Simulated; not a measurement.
# Quasiparticle gap of Ge3H2 (hydrogen-terminated (001) film, symmetric dihydride, 6 layers), part 2 of 2

How far does one-shot GW move the PBEsol gap of Ge3H2 (hydrogen-terminated (001) film, symmetric dihydride, 6 layers)?

PBEsol, then G0W0 on it, plane waves, PAW. Known limits of the many-body steps: finite bands, screening cutoff and k mesh; no spin-orbit coupling in G0W0.

So far. Step 2 (The PBEsol band structure): Over mesh and path the gap is 1.229 eV, direct, at k = Γ. The program's warnings for this run: xc potential rough in thin density. Step 3 (The quasiparticle correction): Over 6 of 9 irreducible mesh points the G0W0 gap is 2.019 eV, direct, at k = Γ. The PBEsol gap of this run on the mesh is 1.222 eV.

### 4. Spin-orbit coupling in PBEsol

This run has two-component orbitals with spin-orbit coupling.

This step: DFT, PBEsol with spin-orbit coupling, plane waves, PAW; PAW set soft_1.

input.yaml reads:

```yaml
crystal:
  lattice:
    - [4.000810168, 0.0, 0.0]
    - [0.0, 4.000810168, 0.0]
    - [0.0, 0.0, 40.9]
  atoms:
    - { symbol: Ge, position: [0.0, 0.0, 0.4145041063] }
    - { symbol: Ge, position: [0.5, 0.0, 0.4482977143] }
    - { symbol: Ge, position: [0.5, 0.5, 0.4827847424] }
    - { symbol: Ge, position: [0.0, 0.5, 0.5172152576] }
    - { symbol: Ge, position: [0.0, 0.0, 0.5517022857] }
    - { symbol: Ge, position: [0.5, 0.0, 0.5854958937] }
    - { symbol: H, position: [0.0, 0.6953362577, 0.3916264296] }
    - { symbol: H, position: [1.0, 0.3046637423, 0.3916264296] }
    - { symbol: H, position: [0.5, 0.6953362577, 0.6083735704] }
    - { symbol: H, position: [0.5, 0.3046637423, 0.6083735704] }
  periodic: [true, true, false]
kpoints:
  mp_grid: { grid: [6, 6, 1] }
  band_path:
    path: [[0.0, 0.0, 0.0], [0.5, 0.0, 0.0], [0.5, 0.5, 0.0], [0.0, 0.5, 0.0]]
    npoints: 1
hamiltonian:
  xc: pbesol
  pseudopotentials: { kind: paw_fr, paw: { folder: soft_1 }, xc_functional: pbe }
scf:
  occupations: { method: fermi_dirac, width: 0.02 }
  n_extra_bands: 14
magnetization:
  noncollinear: true
  spin_orbit: true
output:
  eigenvalues: true
```

Launch:

```
dft run input.yaml --threads 3 --pin off --max-ram 92160MiB --backend cuda --events-out ev --progress --plain --runs-dir out --devices 1 --max-vram 13GiB
```

Numbers of over 12 decimals in the logs are rounded to 6 here.

The log of the run:

```text
[...]
GPUs: using 1 of 1 available (devices: 1).
[...]
non-collinear run that drives no moment, with spin-orbit: no starting moment large enough to seed its density (crystal.atoms[].spin), no starting occupations that ask for one, no magnetisation constraint and no magnetic field, so the semilocal B_xc is pinned to zero
[...]
GPU FFT provider: cuFFT
GPU libraries: cuBLAS 13.8.2, cuFFT 12.4.0, cuSOLVER 12.3.4
Crystal: 10 atoms, lattice volume = 654.665 Å³
Basis set: ecut = 420 eV, 12809 PW (Γ)
Bands: 102, of which v1, the nominal top of the filled ones, is band 88 counted from 1 (87 counted from 0)
Symmetry: 8 space group operations + 8 with time reversal
[...]
k-points: 16 of 36
Projection manifold: j_resolved (fully-relativistic pseudo-atomic orbitals)
[...]
GPU buffer pool allocated for 209952 grid points (all kernels)
[...]
SCF iter   1: F=—  HF=-25583.930468 eV  |F-HF|=—  |Δ(HF+E_count)|=         —  Δρ=2.63e-2  dr2=3.85e0  dr2_m=0.00e0 (ungated)  ethr=3.10e-3  |M|=0.00e0 ∫|m|=0.00e0 μB  |m|>n=0.0e0 m-floor=0.0e0 τ_xc=0.0e0  β_m=0.30  ⟨swp⟩=9.2  Hψ=4312  notcnv=0
[...]
spin=Noncollinear: Resta preconditioning applied to the charge; magnetization (m_x, m_y, m_z) channels mix plain (no charge-response kernel on spin).
SCF iter   2: F=—  HF=-25583.291964 eV  |F-HF|=—  |Δ(HF+E_count)|=   6.39e-1  Δρ=1.71e-2  dr2=1.66e0  dr2_m=0.00e0 (ungated)  ethr=3.10e-3  |M|=0.00e0 ∫|m|=0.00e0 μB  |m|>n=0.0e0 m-floor=0.0e0 τ_xc=0.0e0  β_m=0.57  ⟨swp⟩=1.9  Hψ=989  notcnv=0  defer=104
[...]
SCF iter   9: F=-25582.855930 eV  HF=-25582.855930 eV  |F-HF|=8.15e-10  |Δ(HF+E_count)|=   2.24e-7  Δρ=1.50e-6  dr2=1.53e-8  dr2_m=0.00e0 (ungated)  ethr=1.14e-10  |M|=0.00e0 ∫|m|=0.00e0 μB  |m|>n=0.0e0 m-floor=0.0e0 τ_xc=0.0e0  ⟨swp⟩=18.2  Hψ=4075  notcnv=0
SCF 1 converged in 9 iterations: F = -25582.855930 eV  dr2 = 1.53e-8
[...]
concurrent solve slots: 2 of 3 are kept, ahead of what memory takes: no pass of the eigensolver takes more rounds on 2
[...]
SCF converged after 9 iterations
Magnetization: |M| = 0.0000 μB,  M = (+0.0000, +0.0000, +0.0000) μB
Absolute magnetization: 0.0000 μB (∫|m|)
  site 0: m = (+0.0000, +0.0000, +0.0000) μB, |m| = 0.0000 μB  (R = 0.63 Å)
  site 1: m = (+0.0000, +0.0000, +0.0000) μB, |m| = 0.0000 μB  (R = 1.00 Å)
  site 2: m = (+0.0000, +0.0000, +0.0000) μB, |m| = 0.0000 μB  (R = 1.01 Å)
  site 3: m = (+0.0000, +0.0000, +0.0000) μB, |m| = 0.0000 μB  (R = 1.01 Å)
  site 4: m = (+0.0000, +0.0000, +0.0000) μB, |m| = 0.0000 μB  (R = 1.00 Å)
  site 5: m = (+0.0000, +0.0000, +0.0000) μB, |m| = 0.0000 μB  (R = 0.63 Å)
  site 6: m = (+0.0000, +0.0000, +0.0000) μB, |m| = 0.0000 μB  (R = 0.63 Å)
  site 7: m = (+0.0000, +0.0000, +0.0000) μB, |m| = 0.0000 μB  (R = 0.63 Å)
  site 8: m = (+0.0000, +0.0000, +0.0000) μB, |m| = 0.0000 μB  (R = 0.63 Å)
  site 9: m = (+0.0000, +0.0000, +0.0000) μB, |m| = 0.0000 μB  (R = 0.63 Å)
Free energy (F): -25582.855930 eV
[...]
Internal energy: -25582.855930 eV  (E = F + TS)
E sigma→0 (E₀):  -25582.855930 eV
Fermi energy:    -4.096950 eV
[...]
--- Band table (eV; the first three rows and the last of 16) ---
  k-point 0: bands = [... 84 lower, -4.8269, -4.8269, -4.6772, -4.6772, -3.5164, -3.5164, -3.2575, -3.2575, ... 10 higher]
  k-point 1: bands = [... 84 lower, -5.2735, -5.2735, -4.7896, -4.7896, -3.0311, -3.0311, -2.8165, -2.8165, ... 10 higher]
  k-point 2: bands = [... 84 lower, -5.6055, -5.6055, -5.0227, -5.0227, -3.0913, -3.0913, -2.9280, -2.9280, ... 10 higher]
  k-point 15: bands = [... 84 lower, -7.2659, -7.2659, -7.2659, -7.2659, -2.8029, -2.8029, -2.8029, -2.8029, ... 10 higher]
  ° read free of the cell's end (the report's vacuum.weakly_bound_levels)
```

It took 11 s on 1 × NVIDIA H100 80GB HBM3 (shared by 6 runs) with 3 threads of AMD EPYC 7R13 (Zen 3), shared host; peak memory 1.2 GiB.

Numbers from this step:

```yaml
gap: 1.161 eV
valence_top_at: Γ
conduction_bottom_at: Γ
least_direct_gap: 1.161 eV
cell_height: 40.9 Å
thickness_between_outer_atoms: 8.865 Å
ionisation_potential_top_face: 4.677 eV
electron_affinity_top_face: 3.516 eV
```

Over mesh and listed points the gap is 1.161 eV, direct, at k = Γ. PBEsol+SOC against PBEsol: 1.161 − 1.229 = −0.068 eV, with the same mesh, set of files (read in its fully relativistic form for the spin-orbit run) and cutoff, and both edges at the same k points. The spin-orbit run sees mesh and listed points alone, so its gap is an upper bound: the coupling can move an edge off these points, and the change over the zone, its sign included where it is small, is not known.

### 5. Side by side

Each gap is the least one over the points named; times are wall times on shared hosts, not benchmarks. A G0W0 time includes the run's own self-consistent start. Runs with listed points see these and the mesh alone, so an edge that moves elsewhere is missed. Rows marked * are further runs, not shown as steps, whose inputs differ from the G0W0 step on the same start in the columns given; solver thresholds can differ too.

| level | mesh | files, cutoff | bands summed, screening | points | gap (eV) | valence top | conduction bottom | least direct gap (eV) | time |
| --- | --- | --- | --- | --- | --- | --- | --- | --- | --- |
| PBEsol | 6×6×1 | soft_1 PAW, 420 eV | - | mesh and path | 1.229 | Γ | Γ | 1.229 | 17 s |
| PBEsol+SOC | 6×6×1 | soft_1 PAW, 420 eV | - | mesh and listed points | 1.161 | Γ | Γ | 1.161 | 11 s |
| G0W0@PBEsol* | 4×4×1 | soft_1 PAW, 420 eV | 434, 41 eV | 6 of 9 irreducible mesh points | 1.913 | Γ | Γ | 1.913 | 26 s |
| G0W0@PBEsol | 4×4×1 | soft_1 PAW, 420 eV | 1009, 75 eV | 6 of 9 irreducible mesh points | 2.019 | Γ | Γ | 2.019 | 55 s |

### 6. What came out

```yaml
pbesol_gap_over_mesh_and_path: 1.229 eV, direct, at k = Γ
g0w0_pbesol_gap_over_6_of_9_irreducible_mesh_points: 2.019 eV, direct, at k = Γ
pbesol_soc_gap_over_mesh_and_listed_points: 1.161 eV
gw_settings: 4×4×1 mesh, 965 empty bands, screening to 75 eV, PAW set soft_1 files
known_limits: finite bands, screening cutoff and k mesh; no spin-orbit coupling in G0W0
```

What this shows: Over 6 of 9 irreducible mesh points the G0W0 gap is 2.019 eV, direct, at k = Γ. The PBEsol gap of this run on the mesh is 1.222 eV. Other states bound it: the two that bound the G0W0 gap lie 1.235 eV apart in PBEsol, so state for state the correction is 2.019 − 1.235 = +0.784 eV, while gap against gap it is 2.019 − 1.222 = +0.797 eV. The valence state moves by −5.051 − (−4.724) = −0.327 eV and the conduction state by −3.032 − (−3.489) = +0.457 eV, on the run's own scale; with 434 bands the edge states move by +0.003 and +0.419 eV, so the split between the edges depends on the bands and cutoff. Both edges that PBEsol shows over mesh and path lie at k points where levels were corrected. Levels at other points were not corrected, so a lower G0W0 gap elsewhere in the zone is not ruled out. From 434 bands and 41 eV to 1009 bands and 75 eV the gap moves by 2.019 − 1.913 = +0.106 eV; bands and screening cutoff rise together, so their parts are not told apart. The states that bound the gap change along the series, so no limit is drawn and it is not known. PBEsol+SOC against PBEsol: 1.161 − 1.229 = −0.068 eV, with the same mesh, set of files (read in its fully relativistic form for the spin-orbit run) and cutoff, and both edges at the same k points. The spin-orbit run sees mesh and listed points alone, so its gap is an upper bound: the coupling can move an edge off these points, and the change over the zone, its sign included where it is small, is not known. What spin-orbit coupling does to the G0W0 levels was not computed, so no sum with the G0W0 gap is formed. The G0W0 runs are scalar-relativistic. No pair of G0W0 runs that differ in the mesh alone is shown (4×4×1 is a supercell whose nearest images lie 16 Å apart), so the error from the mesh is not known here. G0W0 is shown with one set of atomic data (soft_1 PAW), so the error from the files is not known here.

[Paths, hosts, dates, memory and timing lines, banners, echoed tables and standing remarks are left out of the program output.]

[Logs are printed without paths, hosts, clocks, repeated set-up lines and the standing remarks that a program may print on its own settings, such as how far it seeks lower states.]

[Runs of the session that timed out or met a known fault of the program may be left out.]

[Cells called generated may have been cut or substituted from an entry of the Crystallography Open Database or the Materials Project.]

[Hosts, paths, dates, database ids (printed as entryN), source tags and the programs' standing remarks are cut or masked in the printed files.]
